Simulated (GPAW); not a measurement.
**Magnetic state of Fe2 Ta4 Fe2 001 from several starts**

Does Fe2 Ta4 Fe2 001 prefer parallel or opposed moments, or none?

Method: PBE; plane waves with GPAW's PAW setups, scalar-relativistic, in GPAW 26.7.0.

## Step 1: The starting structure

The cell holds 8 atoms: 4 Fe and 4 Ta. Cell: a = 3.303 Å, b = 3.303 Å, c = 21.844 Å, α = 90.0°, β = 90.0°, γ = 90.0°. ideal sites on the substrate's mesh, layer spacings from atomic volumes, unrelaxed, 12 A of vacuum. Vacuum lies along c.

## Step 2: Start 1: ferro ++++

The parallel start comes first: it fits the smallest cell, keeps the most symmetry and shows whether parallel moments form.

order1.py reads:

```python
import json
import numpy as np
from ase import Atoms
from ase.parallel import paropen, parprint
from gpaw import GPAW

atoms = Atoms(['Fe', 'Fe', 'Ta', 'Ta', 'Ta', 'Ta', 'Fe', 'Fe'],
    cell=[[3.303, 0.0, 0.0],
         [0.0, 3.303, 0.0],
         [0.0, 0.0, 21.844352]],
    scaled_positions=[[0.0, 0.0, 0.274671],
         [0.5, 0.5, 0.324184],
         [0.0, 0.0, 0.386706],
         [0.5, 0.5, 0.462235],
         [0.0, 0.0, 0.537765],
         [0.5, 0.5, 0.613294],
         [0.0, 0.0, 0.675816],
         [0.5, 0.5, 0.725329]],
    pbc=True,
    magmoms=[2.6, 2.6, 0.0, 0.0, 0.0, 0.0, 2.6, 2.6])
atoms.calc = GPAW(mode={'name': 'pw', 'ecut': 450},
    xc='PBE',
    kpts={'size': (20, 20, 1), 'gamma': True},
    occupations={'name': 'fermi-dirac', 'width': 0.05},
    convergence={'density': 1e-05, 'energy': 1e-05},
    maxiter=200,
    mixer={'name': 'pulay', 'beta': 0.03, 'nmaxold': 8, 'weight': 100},
    symmetry={'tolerance': 1e-4},
    txt='order1.txt')
e = atoms.get_potential_energy(force_consistent=True)
res = {'free_energy': e, 'energy_sigma0': atoms.get_potential_energy(), 'fermi_energy': atoms.calc.get_fermi_level()}
res['moments'] = atoms.get_magnetic_moments().tolist()
res['total'] = atoms.get_magnetic_moment()
parprint('site moments (muB):', np.round(res['moments'], 3))
parprint(f"total moment: {res['total']:.3f} muB")
parprint(f'free energy: {e:.6f} eV')
atoms.calc.write('order1.gpw')
with paropen('results.json', 'w') as f:
    json.dump(res, f)
```

Command:

```bash
$ OMP_NUM_THREADS=1 mpirun -n 4 gpaw python order1.py > order1.log
```

Numbers of over 12 decimals in the logs are rounded to 6 here.

The program printed:

```text
site moments (muB): [ 2.715  2.127 -0.283  0.038  0.038 -0.283  2.127  2.715]
total moment: 9.297 muB
free energy: -71.870785 eV

--- order1.txt ---
Input parameters:
  mode=PW(ecut=450),
  convergence={'density': 1e-05, 'energy': 1e-05},
  kpts=MonkhorstPack(size=(20, 20, 1), gamma=True),
  maxiter=200,
  mixer=Pulay(name='pulay', nmaxold=8, beta=0.03, weight=100, sigma=0.015, g_ss=None),
  occupations=Occupations(name='fermi-dirac', width=0.05),
  symmetry=Symmetry(tolerance=0.0001),
  xc=XC(name='PBE')

Diagonalizing LCAO Hamiltonian
Converting LCAO to pw mode
   .-------.
  /|       |
 * |       |
 | |       |
 | |       |
 | |       |
 | |       |
 | |       |
 | |  Fe   |
 | |       |
 | |       |
 Fe|  Ta   |
 | |       |
 | |       |
 Ta|       |
 | |       |
 | |  Ta   |
 | |       |
 | |       |
 Ta|  Fe   |
 | |       |
 | |       |
 Fe|       |
 | |       |
 | |       |
 | |       |
 | |       |
 | .-------.
 |/       /
 *-------*

Atoms  # Å, Bohr magnetons
|   | symbol |        x |        y |         z |    initial magnetic moments |
|---|--------|----------|----------|-----------|-----------------------------|
| 0 |     Fe | 0.000000 | 0.000000 |  6.000010 | ( 0.0000,  0.0000,  2.6000) |
| 1 |     Fe | 1.651500 | 1.651500 |  7.081589 | ( 0.0000,  0.0000,  2.6000) |
| 2 |     Ta | 0.000000 | 0.000000 |  8.447342 | ( 0.0000,  0.0000,  0.0000) |
| 3 |     Ta | 1.651500 | 1.651500 | 10.097224 | ( 0.0000,  0.0000,  0.0000) |
| 4 |     Ta | 0.000000 | 0.000000 | 11.747128 | ( 0.0000,  0.0000,  0.0000) |
| 5 |     Ta | 1.651500 | 1.651500 | 13.397010 | ( 0.0000,  0.0000,  0.0000) |
| 6 |     Fe | 0.000000 | 0.000000 | 14.762763 | ( 0.0000,  0.0000,  2.6000) |
| 7 |     Fe | 1.651500 | 1.651500 | 15.844342 | ( 0.0000,  0.0000,  2.6000) |

Unit cell  # Å
| periodic |        x |        y |         z |   lengths |    angles |
|----------|----------|----------|-----------|-----------|-----------|
|      yes | 3.303000 | 0.000000 |  0.000000 |  3.303000 | 90.000000 |
|      yes | 0.000000 | 3.303000 |  0.000000 |  3.303000 | 90.000000 |
|      yes | 0.000000 | 0.000000 | 21.844352 | 21.844352 | 90.000000 |

Number of symmetries: 8

BZ-sampling:
  Number of BZ points: 400
  Number of IBZ points: 66

  Monkhorst-Pack size: [20, 20, 1]
  Monkhorst-Pack shift: [0.025, 0.025, 0.0]

K-points  # in reciprocal-cell coordinates
|     |                                coordinates |     weight |
|-----|--------------------------------------------|------------|
|   0 | ( -0.00000000,  -0.00000000,   0.00000000) | 0.00250000 |
|   1 | (  0.05000000,  -0.00000000,   0.00000000) | 0.01000000 |
|   2 | (  0.05000000,   0.05000000,   0.00000000) | 0.01000000 |
|   3 | (  0.10000000,  -0.00000000,   0.00000000) | 0.01000000 |
|   4 | (  0.10000000,   0.05000000,   0.00000000) | 0.02000000 |
|   5 | (  0.10000000,   0.10000000,   0.00000000) | 0.01000000 |
|   6 | (  0.15000000,  -0.00000000,   0.00000000) | 0.01000000 |
|   7 | (  0.15000000,   0.05000000,   0.00000000) | 0.02000000 |
|   8 | (  0.15000000,   0.10000000,   0.00000000) | 0.02000000 |
|   9 | (  0.15000000,   0.15000000,   0.00000000) | 0.01000000 |
| ... |                                            |            |
|  65 | (  0.50000000,   0.50000000,   0.00000000) | 0.00250000 |

Plane wave coefficients: 5208
Cutoff: 450.000000 eV

Spin-components: 2 (collinear spins)
Bands:           61
Projectors:      48
Spin-degeneracy: 1
Datatype:        complex128

Parallelization:
  kpt:    4
  domain: 1
  band:   1

Density:
  Valence electrons: 84.0
  Components: 2
  Grid points: [ 18  18 108]
  Charge: 0.0  # |e|

Potential:
  Grid points: [ 18  18 108]

species:
  Fe:
    name:    Iron
    Z:       26.0
    valence: 8
    core:    18
    charge:  0.0  # [|e|]
    compensation charges:
      type: gauss
      rc: 0.33  # [Å]
      lmax: 2
    cutoffs:
      filter: 2.06  # [Å]
      core: 2.67  # [Å]
    projectors
    | kind |    occ | energy [eV] | rcut [Å] |
    |------|--------|-------------|----------|
    |   4s |  2.000 |      -5.291 |    1.164 |
    |   4p |  0.000 |      -1.326 |    1.058 |
    |   3d |  6.000 |      -7.505 |    1.058 |
    |    s |        |      21.920 |    1.164 |
    |    p |        |      25.885 |    1.058 |
    |    d |        |      19.706 |    1.058 |

    Using partial waves for Fe as LCAO basis

  Ta:
    name:    Tantalum
    Z:       73.0
    valence: 13
    core:    60
    charge:  0.0  # [|e|]
    compensation charges:
      type: gauss
      rc: 0.42  # [Å]
      lmax: 2
    cutoffs:
      filter: 2.36  # [Å]
      core: 3.45  # [Å]
    projectors
    | kind |    occ | energy [eV] | rcut [Å] |
    |------|--------|-------------|----------|
    |   5s |  2.000 |     -72.790 |    1.365 |
    |   6s |  2.000 |      -5.429 |    1.365 |
    |   5p |  6.000 |     -39.427 |    1.349 |
    |   6p |  0.000 |      -1.396 |    1.349 |
    |   5d |  3.000 |      -3.603 |    1.307 |
    |    d |        |      23.609 |    1.307 |

    Using partial waves for Ta as LCAO basis

Reference energy: -1835167.584003  # eV

eigensolver:
  PPCG
  Converge bands: occupied
  niter=2

density mixing:
  Pulay-Mixer
  Linear mixing parameters: 0.03
  Old densities: 8
  Fourier metric: weight=100, sigma=0.015

occupation numbers:
  Fermi-Dirac:
    width: 0.0500  # eV

poisson solver:
  ecut: 3600.000000  # eV

xc functional:
  name: PBE with 2 nearest neighbor stencil

convergence criteria:
- Maximum integral of absolute [dens]ity change: 1e-05 electrons / valence electron
- Maximum [total energy] change in last 3 cyles: 1e-05 eV / valence electron
- Maximum integral of absolute [eigenst]ate change: 4e-08 eV^2 / valence electron
maximum number of iterations: 200

SCF iterations
|iter     |      energy | eigst |  dens |  magmom |
|---------|-------------|-------|-------|---------|
|iter:   1|       0s |  -74.023338 | +0.24 |       | +10.4184|
|iter:   2|      36s |  -73.476332 | -1.41 | -0.97 | +10.3798|
|iter:   3|      75s |  -72.899526 | -2.01 | -1.04 | +10.3260|
|iter:   4|     115s |  -72.636545 | -2.56 | -1.09 | +10.2932|
|iter:   5|     153s |  -71.688520 | -0.86 | -1.12 | +10.0192|
|iter:   6|     194s |  -71.701277 | -2.29 | -1.30 | +10.0197|
|iter:   7|     233s |  -71.704525 | -3.17 | -1.30 | +10.0193|
|iter:   8|     271s |  -71.949640 | -1.80 | -1.30 |  +9.9295|
|iter:   9|     309s |  -72.531927 | -1.75 | -1.29 |  +9.8645|
|iter:  10|     345s |  -71.651892 | -1.26 | -1.22 |  +9.9500|
[... 44 iterations left out ...]
|iter:  55|    1933s |  -71.840521c| -7.93c| -4.49 |  +9.2980|
|iter:  56|    1952s |  -71.840521c| -8.28c| -4.54 |  +9.2980|
|iter:  57|    1971s |  -71.840522c| -8.05c| -4.59 |  +9.2977|
|iter:  58|    1989s |  -71.840522c| -8.24c| -4.65 |  +9.2976|
|iter:  59|    2008s |  -71.840522c| -8.37c| -4.76 |  +9.2974|
|iter:  60|    2028s |  -71.840522c| -8.66c| -4.84 |  +9.2974|
|iter:  61|    2047s |  -71.840522c| -8.84c| -4.84 |  +9.2974|
|iter:  62|    2066s |  -71.840522c| -8.92c| -4.87 |  +9.2974|
|iter:  63|    2086s |  -71.840522c| -8.82c| -4.96 |  +9.2974|
|iter:  64|    2103s |  -71.840522c| -8.97c| -5.09c|  +9.2974|

Converged in 64 steps
Energy contributions relative to reference atoms: (reference = -1835167.584003)

Energy contributions:
  Kinetic:          63.952253
  Coulomb:         -61.848884
  Zero:             -0.520582
  External:          0.000000
  Xc:              -73.393046
  Entropy:          -0.060527
  Spinorbit:         0.000000
  ----------------------------
  Free energy:     -71.870785
  Extrapolated:    -71.840522

dipole moment: (-39.829614, -39.829614, -0.000490)  # |e|*Ang

Total magnetic moment: (0.000000, 0.000000, 9.297352)

Local magnetic moments
|        x |        y |         z |
|----------|----------|-----------|
| 0.000000 | 0.000000 |  2.714520 |  # Fe   0
| 0.000000 | 0.000000 |  2.126720 |  # Fe   1
| 0.000000 | 0.000000 | -0.283185 |  # Ta   2
| 0.000000 | 0.000000 |  0.037774 |  # Ta   3
| 0.000000 | 0.000000 |  0.037774 |  # Ta   4
| 0.000000 | 0.000000 | -0.283185 |  # Ta   5
| 0.000000 | 0.000000 |  2.126720 |  # Fe   6
| 0.000000 | 0.000000 |  2.714520 |  # Fe   7

Fermi level: 3.720
Eigenvalues  # (at kpt = [-0.000, -0.000, 0.000])
| band index |      eig [eV] | occ [0-1] |      eig [eV] | occ [0-1] |
|------------|---------------|-----------|---------------|-----------|
|          0 |       -63.508 |     1.000 |       -63.625 |     1.000 |
|        ... |               |           |               |           |
|         33 |         1.462 |     1.000 |         3.531 |     0.978 |
|         34 |         1.876 |     1.000 |         3.657 |     0.781 |
|         35 |         1.876 |     1.000 |         3.657 |     0.781 |
|         36 |         1.951 |     1.000 |         3.703 |     0.587 |
|         37 |         2.071 |     1.000 |         3.703 |     0.587 |
|         38 |         2.071 |     1.000 |         3.835 |     0.092 |
|         39 |         2.078 |     1.000 |         3.854 |     0.065 |
|         40 |         2.078 |     1.000 |         3.996 |     0.004 |
|         41 |         2.700 |     1.000 |         4.574 |     0.000 |
|         42 |         2.906 |     1.000 |         4.574 |     0.000 |
|         43 |         2.912 |     1.000 |         4.680 |     0.000 |
|         44 |         4.368 |     0.000 |         4.959 |     0.000 |
|         45 |         4.368 |     0.000 |         4.963 |     0.000 |
|         46 |         4.489 |     0.000 |         5.122 |     0.000 |
|         47 |         4.722 |     0.000 |         5.122 |     0.000 |
|         48 |         4.722 |     0.000 |         5.382 |     0.000 |
|        ... |               |           |               |           |
|         60 |         8.163 |     0.000 |         8.202 |     0.000 |

No gap
No difference between direct/indirect transitions
```

The job ended after 36 min (4 MPI ranks of Intel Xeon at 2.50GHz (Skylake/Cascade Lake), shared host; peak memory 1.7 GiB; 2.4 h of CPU time).

Spin moment in the augmentation sphere by atom:

```csv
atom,spin moment in the augmentation sphere (μB)
Fe1,2.71
Fe2,2.13
Ta3,-0.28
Ta4,0.04
Ta5,0.04
Ta6,-0.28
Fe7,2.13
Fe8,2.71
```

Read from the output:

```
magnetization : 9.297 μB
final state   : ferromagnetic
```

After 64 cycles the largest moment stands at 2.71 μB.

## Step 3: Start 2: antiferro ++--

Reversing part of the moments tests the sign of the couplings between them.

order2.py is the script of step 2 with these lines changed:

```diff
@@ -19,3 +19,3 @@
     pbc=True,
-    magmoms=[2.6, 2.6, 0.0, 0.0, 0.0, 0.0, 2.6, 2.6])
+    magmoms=[2.6, 2.6, 0.0, 0.0, 0.0, 0.0, -2.6, -2.6])
 atoms.calc = GPAW(mode={'name': 'pw', 'ecut': 450},
@@ -28,3 +28,3 @@
     symmetry={'tolerance': 1e-4},
-    txt='order1.txt')
+    txt='order2.txt')
 e = atoms.get_potential_energy(force_consistent=True)
@@ -36,3 +36,3 @@
 parprint(f'free energy: {e:.6f} eV')
-atoms.calc.write('order1.gpw')
+atoms.calc.write('order2.gpw')
 with paropen('results.json', 'w') as f:
```

Command:

```bash
$ OMP_NUM_THREADS=1 mpirun -n 4 gpaw python order2.py > order2.log
```

The program printed:

```text
site moments (muB): [ 2.72   2.128 -0.276  0.01  -0.01   0.276 -2.128 -2.72 ]
total moment: -0.000 muB
free energy: -71.879806 eV

--- order2.txt ---
Input parameters:
  mode=PW(ecut=450),
  convergence={'density': 1e-05, 'energy': 1e-05},
  kpts=MonkhorstPack(size=(20, 20, 1), gamma=True),
  maxiter=200,
  mixer=Pulay(name='pulay', nmaxold=8, beta=0.03, weight=100, sigma=0.015, g_ss=None),
  occupations=Occupations(name='fermi-dirac', width=0.05),
  symmetry=Symmetry(tolerance=0.0001),
  xc=XC(name='PBE')

Diagonalizing LCAO Hamiltonian
Converting LCAO to pw mode
   .-------.
  /|       |
 * |       |
 | |       |
 | |       |
 | |       |
 | |       |
 | |       |
 | |  Fe   |
 | |       |
 | |       |
 Fe|  Ta   |
 | |       |
 | |       |
 Ta|       |
 | |       |
 | |  Ta   |
 | |       |
 | |       |
 Ta|  Fe   |
 | |       |
 | |       |
 Fe|       |
 | |       |
 | |       |
 | |       |
 | |       |
 | .-------.
 |/       /
 *-------*

Atoms  # Å, Bohr magnetons
|   | symbol |        x |        y |         z |    initial magnetic moments |
|---|--------|----------|----------|-----------|-----------------------------|
| 0 |     Fe | 0.000000 | 0.000000 |  6.000010 | ( 0.0000,  0.0000,  2.6000) |
| 1 |     Fe | 1.651500 | 1.651500 |  7.081589 | ( 0.0000,  0.0000,  2.6000) |
| 2 |     Ta | 0.000000 | 0.000000 |  8.447342 | ( 0.0000,  0.0000,  0.0000) |
| 3 |     Ta | 1.651500 | 1.651500 | 10.097224 | ( 0.0000,  0.0000,  0.0000) |
| 4 |     Ta | 0.000000 | 0.000000 | 11.747128 | ( 0.0000,  0.0000,  0.0000) |
| 5 |     Ta | 1.651500 | 1.651500 | 13.397010 | ( 0.0000,  0.0000,  0.0000) |
| 6 |     Fe | 0.000000 | 0.000000 | 14.762763 | ( 0.0000,  0.0000, -2.6000) |
| 7 |     Fe | 1.651500 | 1.651500 | 15.844342 | ( 0.0000,  0.0000, -2.6000) |

Unit cell  # Å
| periodic |        x |        y |         z |   lengths |    angles |
|----------|----------|----------|-----------|-----------|-----------|
|      yes | 3.303000 | 0.000000 |  0.000000 |  3.303000 | 90.000000 |
|      yes | 0.000000 | 3.303000 |  0.000000 |  3.303000 | 90.000000 |
|      yes | 0.000000 | 0.000000 | 21.844352 | 21.844352 | 90.000000 |

Number of symmetries: 8

BZ-sampling:
  Number of BZ points: 400
  Number of IBZ points: 66

  Monkhorst-Pack size: [20, 20, 1]
  Monkhorst-Pack shift: [0.025, 0.025, 0.0]

Plane wave coefficients: 5208
Cutoff: 450.000000 eV

Spin-components: 2 (collinear spins)
Bands:           55
Projectors:      48
Spin-degeneracy: 1
Datatype:        complex128

Parallelization:
  kpt:    4
  domain: 1
  band:   1

Density:
  Valence electrons: 84.0
  Components: 2
  Grid points: [ 18  18 108]
  Charge: 0.0  # |e|

Potential:
  Grid points: [ 18  18 108]

[... setups left out ...]
Reference energy: -1835167.584003  # eV

eigensolver:
  PPCG
  Converge bands: occupied
  niter=2

density mixing:
  Pulay-Mixer
  Linear mixing parameters: 0.03
  Old densities: 8
  Fourier metric: weight=100, sigma=0.015

occupation numbers:
  Fermi-Dirac:
    width: 0.0500  # eV

poisson solver:
  ecut: 3600.000000  # eV

xc functional:
  name: PBE with 2 nearest neighbor stencil

convergence criteria:
- Maximum integral of absolute [dens]ity change: 1e-05 electrons / valence electron
- Maximum [total energy] change in last 3 cyles: 1e-05 eV / valence electron
- Maximum integral of absolute [eigenst]ate change: 4e-08 eV^2 / valence electron
maximum number of iterations: 200

SCF iterations
|iter     |      energy | eigst |  dens |  magmom |
|---------|-------------|-------|-------|---------|
|iter:   1|       0s |  -74.056524 | +0.24 |       |  +0.0000|
|iter:   2|      35s |  -73.505923 | -1.36 | -0.97 |  -0.0000|
|iter:   3|      70s |  -72.925212 | -1.87 | -1.04 |  +0.0000|
|iter:   4|     106s |  -72.412968 | -1.98 | -1.09 |  -0.0000|
|iter:   5|     142s |  -71.700086 | -0.81 | -1.15 |  -0.0000|
|iter:   6|     179s |  -71.727998 | -2.07 | -1.31 |  -0.0000|
|iter:   7|     217s |  -71.738910 | -2.66 | -1.30 |  -0.0000|
|iter:   8|     255s |  -71.690963 | -1.66 | -1.32 |  +0.0000|
|iter:   9|     292s |  -71.781041 | -1.66 | -1.45 |  -0.0000|
|iter:  10|     328s |  -71.895294 | -2.15 | -1.52 |  +0.0000|
[... 34 iterations left out ...]
|iter:  45|    1523s |  -71.852793c| -7.53c| -4.50 |  -0.0000|
|iter:  46|    1541s |  -71.852794c| -7.87c| -4.64 |  -0.0000|
|iter:  47|    1559s |  -71.852795c| -7.87c| -4.71 |  -0.0000|
|iter:  48|    1576s |  -71.852795c| -8.05c| -4.80 |  -0.0000|
|iter:  49|    1593s |  -71.852795c| -8.26c| -4.87 |  +0.0000|
|iter:  50|    1611s |  -71.852796c| -8.45c| -4.86 |  -0.0000|
|iter:  51|    1628s |  -71.852796c| -8.53c| -4.90 |  -0.0000|
|iter:  52|    1644s |  -71.852796c| -8.66c| -4.98 |  -0.0000|
|iter:  53|    1662s |  -71.852795c| -8.92c| -5.00 |  +0.0000|
|iter:  54|    1681s |  -71.852795c| -9.26c| -5.05c|  -0.0000|

Converged in 54 steps
Energy contributions relative to reference atoms: (reference = -1835167.584003)

Energy contributions:
  Kinetic:          64.342001
  Coulomb:         -62.283941
  Zero:             -0.518715
  External:          0.000000
  Xc:              -73.365128
  Entropy:          -0.054023
  Spinorbit:         0.000000
  ----------------------------
  Free energy:     -71.879806
  Extrapolated:    -71.852795

dipole moment: (-39.831017, -39.831017, -0.000489)  # |e|*Ang

Total magnetic moment: (0.000000, 0.000000, -0.000000)

Local magnetic moments
|        x |        y |         z |
|----------|----------|-----------|
| 0.000000 | 0.000000 |  2.719804 |  # Fe   0
| 0.000000 | 0.000000 |  2.127547 |  # Fe   1
| 0.000000 | 0.000000 | -0.276343 |  # Ta   2
| 0.000000 | 0.000000 |  0.009895 |  # Ta   3
| 0.000000 | 0.000000 | -0.009895 |  # Ta   4
| 0.000000 | 0.000000 |  0.276343 |  # Ta   5
| 0.000000 | 0.000000 | -2.127547 |  # Fe   6
| 0.000000 | 0.000000 | -2.719804 |  # Fe   7

Fermi level: 3.708
Eigenvalues  # (at kpt = [-0.000, -0.000, 0.000])
| band index |      eig [eV] | occ [0-1] |      eig [eV] | occ [0-1] |
|------------|---------------|-----------|---------------|-----------|
|          0 |       -63.613 |     1.000 |       -63.613 |     1.000 |
|        ... |               |           |               |           |
|         33 |         2.217 |     1.000 |         2.217 |     1.000 |
|         34 |         2.788 |     1.000 |         2.788 |     1.000 |
|         35 |         2.843 |     1.000 |         2.843 |     1.000 |
|         36 |         2.911 |     1.000 |         2.911 |     1.000 |
|         37 |         3.511 |     0.981 |         3.511 |     0.981 |
|         38 |         3.511 |     0.981 |         3.511 |     0.981 |
|         39 |         3.688 |     0.596 |         3.688 |     0.596 |
|         40 |         3.688 |     0.596 |         3.688 |     0.596 |
|         41 |         3.854 |     0.051 |         3.854 |     0.051 |
|         42 |         4.185 |     0.000 |         4.185 |     0.000 |
|         43 |         4.451 |     0.000 |         4.451 |     0.000 |
|         44 |         4.451 |     0.000 |         4.451 |     0.000 |
|         45 |         4.746 |     0.000 |         4.746 |     0.000 |
|         46 |         4.948 |     0.000 |         4.948 |     0.000 |
|         47 |         4.949 |     0.000 |         4.949 |     0.000 |
|         48 |         4.949 |     0.000 |         4.949 |     0.000 |
|        ... |               |           |               |           |
|         54 |         6.316 |     0.000 |         6.316 |     0.000 |

No gap
No difference between direct/indirect transitions
```

Run time: 29 min. Hardware: 4 MPI ranks; peak memory 1.7 GiB; 1.9 h of CPU time.

Spin moment in the augmentation sphere by atom:

```csv
atom,spin moment in the augmentation sphere (μB)
Fe1,2.72
Fe2,2.13
Ta3,-0.28
Ta4,0.01
Ta5,-0.01
Ta6,0.28
Fe7,-2.13
Fe8,-2.72
```

This step gave:

```
magnetization : 0 μB
final state   : antiferromagnetic
```

It lies 2.26 meV a seeded atom under the first start, and its largest moment is 2.72 μB against 2.71 μB.

## Step 4: Energies of the orders

These are free energies at a smearing of 0.05 eV, so its entropy term is in the differences. They are divided by the number of seeded atoms, so that cells of unlike size compare.

Orders:

```csv
start,final state,typed order kept,energy over the lowest (meV a seeded atom),largest site moment (μB),net moment (μB a primitive cell),mesh matched,CPU time (s)
ferro ++++,ferromagnetic,yes,2.255,2.715,9.297,yes,8638
antiferro ++--,antiferromagnetic,yes,0,2.72,0,yes,6936
```

## Step 5: Outcome

```json
{
 "lowest state found": "antiferromagnetic (typed antiferro ++--)",
 "largest site moment": "2.72 μB",
 "next state": "ferromagnetic, 2.26 meV a seeded atom higher"
}
```

In words: The lowest state found is antiferromagnetic, reached from the start antiferro ++--, with moments up to 2.72 μB. The two lowest states lie so close that the mesh, the functional or spin–orbit coupling could swap them. This is the lowest of 2 finished starts, no proof of the ground state.

[Logs and program files are shortened in this print: banners, set-up blocks, solver, clock and traceback lines can be left out without a mark of their own.]

[Logs are printed without paths, hosts, clocks, repeated set-up lines and the standing remarks that a program may print on its own settings, such as how far it seeks lower states.]

[Hosts, paths, dates, database ids (printed as entryN), source tags and the programs' standing remarks are cut or masked in the printed files.]

[Where a cell is said to come from a database of computed structures, the database is the Materials Project.]
